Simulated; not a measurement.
# Squeezing and shearing random alloy of the diamond Si-C (dilute carbon) line, x = 0.0625 (64 atoms): runs compared

How stiff is random alloy of the diamond Si-C (dilute carbon) line, x = 0.0625 (64 atoms), and how do its levels respond to strain?

Computed with an electronic-structure code: Kohn-Sham DFT, revPBE, PAW (set soft_2), plane waves.

## (1) The cell as built

The cell holds 64 atoms: 4 C and 60 Si. Cell: a = 10.699 Å, b = 10.699 Å, c = 10.699 Å, α = 90.0°, β = 90.0°, γ = 90.0°. It derives from Si (diamond Si-C (dilute carbon)) and C, repeated 2×2×2. Diamond Si-C (dilute carbon): 64 atoms, 4 of 64 Si sites given to C at random, cell and internal coordinates interpolated linearly between the end members (Vegard's rule); not relaxed, displaced by a Gaussian of 0.02 Å. Lattice constants are starting values near those of PBE.

What the set-up can't give: The Brillouin zone is sampled at Γ only.

## (2) The reference run

The reference is a single point at the end of the relaxation.

Every strained cell starts from the geometry of this run, and its atoms are relaxed with the cell held.

Its input, with most atom lines left out:

```yaml
crystal:
  lattice:
    - [10.73682, 0.00742, -0.00176]
    - [0.00742, 10.73682, 0.00176]
    - [-0.00176, 0.00176, 10.73926]
  atoms:
    - { symbol: C, position: [0.00871, 0.9917, 0.00216] }
    - { symbol: Si, position: [0.10982, 0.10406, 0.1104] }
    - { symbol: Si, position: [0.0029, 0.24567, 0.24357] }
    - { symbol: Si, position: [0.12987, 0.38129, 0.36789] }
    - { symbol: Si, position: [0.24526, 0.99002, 0.24662] }
    - { symbol: Si, position: [0.37247, 0.12381, 0.37165] }
    - { symbol: Si, position: [0.24544, 0.24657, 0.00164] }
    [... atom lines 8 to 64 left out ...]
kpoints:
  mp_grid: { grid: [1, 1, 1] }
hamiltonian:
  xc: revpbe
scf:
  occupations: { method: fixed }
output:
  forces: true
  stress: true
  populations: intrinsic
  dos:
    method: { smearing: { sigma: 0.08 } }
    de: 0.1
    projected: { site_lists: { C: [C], Si: [Si] } }
  eigenvalues: true
  write_density: true
  write_potential: true
  volumetric_format: npy
  elf: true
```

* free energy per atom: -613.6921 eV/atom
* r.m.s. force component: 0.00411 eV/Å
* pressure: 0.004539 GPa

Filled and empty levels are parted by 0.455 eV at Γ alone; the mesh holds the band edges only if they fold onto it, so the gap at this level can be narrower or closed, while semilocal functionals tend to narrow gaps against experiment.

## (3) The runs

Each row is one run, on 4 threads of Arm Neoverse V1, shared host. The free energy is the program's total, comparable only between runs with the same functional, potentials and atoms.

```
                                 run  atoms    outcome  ionic steps, all passes  free energy (eV)   time  host memory (GiB)
           Single point at the start     64  converged                        -        -39268.272  5.1 s               0.99
              Cell and atoms relaxed     64  converged                       12        -39276.297   54 s               1.00
Single point at the relaxed geometry     64  converged                        -        -39276.297   10 s                1.0
                         Volume -3 %     64  converged                        3        -39275.958   20 s                1.0
                         Volume +3 %     64  converged                        3        -39275.991   23 s                1.1
                         Volume -6 %     64  converged                        3        -39274.864   21 s                1.0
                         Volume +6 %     64  converged                        3        -39275.134   24 s                1.1
                        Volume -10 %     64  converged                        7        -39272.105   44 s                1.0
            Stretched by 1 % along x     64  converged                        2        -39276.236   14 s                1.1
           Compressed by 1 % along x     64  converged                        2        -39276.234   13 s                1.0
                Sheared by 2 % in xy     64  converged                        3        -39276.172   21 s                1.1
```

In some runs the program notes that positions were snapped to a detected symmetry and the SCF threshold is loose for the stress.

## (4) Pressure against volume

Atoms are relaxed at each volume, in the scaled cell.

| volume change (%) | volume (Å³/atom) | energy change (meV/atom) | pressure (GPa) | largest move on relaxing (Å) | bonds | gap (eV) |
| --- | --- | --- | --- | --- | --- | --- |
| -10 | 17.410 | 65.50 | 11.51 | 0.12 | 128 | 0.326 |
| -6 | 18.183 | 22.39 | 6.52 | 0.03 | 128 | 0.347 |
| -3 | 18.764 | 5.30 | 3.01 | 0.01 | 128 | 0.409 |
| +0 | 19.344 | 0.00 | 0.00 | - | 128 | 0.455 |
| +3 | 19.924 | 4.78 | -2.57 | 0.01 | 128 | 0.473 |
| +6 | 20.505 | 18.16 | -4.77 | 0.02 | 128 | 0.465 |

## (5) Uniaxial strain and shear

Stress (GPa, compression positive) less that of the relaxed cell, atoms relaxed:

```csv
strain,xx,yy,zz,xy,energy change (meV/atom)
stretched by 1 % along x,-1.590,-0.597,-0.590,-0.002,0.96
compressed by 1 % along x,1.611,0.648,0.640,0.002,0.98
sheared by 2 % in xy,0.013,0.013,-0.013,-1.625,1.95
```

## (6) Outcome

The bulk modulus, from the slope of pressure against ln V over the three points nearest the relaxed volume, is 93.1 GPa; a quadratic over all points gives a pressure derivative of about 3.3. The gap goes from 0.326 eV at the smallest volume to 0.465 eV at the largest, +1.0 eV per unit of ln V by a straight line, not monotonically (lowest 0.326, highest 0.473 eV), on the run's k-points. In the Cartesian axes of the cell, finite differences give C11 = 160, C12 = 62.3, C13 = 61.5 and C66 = 81.3 GPa (the shear of 2 % is the engineering strain, εxy = 0.01). The mean of C11, C12 and C13, which equals the bulk modulus in a cubic or isotropic solid, is 94.6 GPa: it agrees with the bulk modulus within 10 %.

**Limits.** Strains are finite and relaxations stop at the force tolerance of the input, which can leave moduli too stiff; they are those of a static cell at zero temperature. Volumes are changed with the cell's shape held, so in an anisotropic solid the modulus lies over the one under free hydrostatic load. The program notes that the SCF threshold of the relaxations is loose for the stress. The host structure and its lattice constant were typed by rule, without a check against the phase diagram.

The DFT runs together took 4.2 min of wall time.

[Logs are printed without paths, hosts, clocks, repeated set-up lines and the standing remarks that a program may print on its own settings, such as how far it seeks lower states.]

[Hosts, paths, dates, database ids (printed as entryN), source tags and the programs' standing remarks are cut or masked in the printed files.]
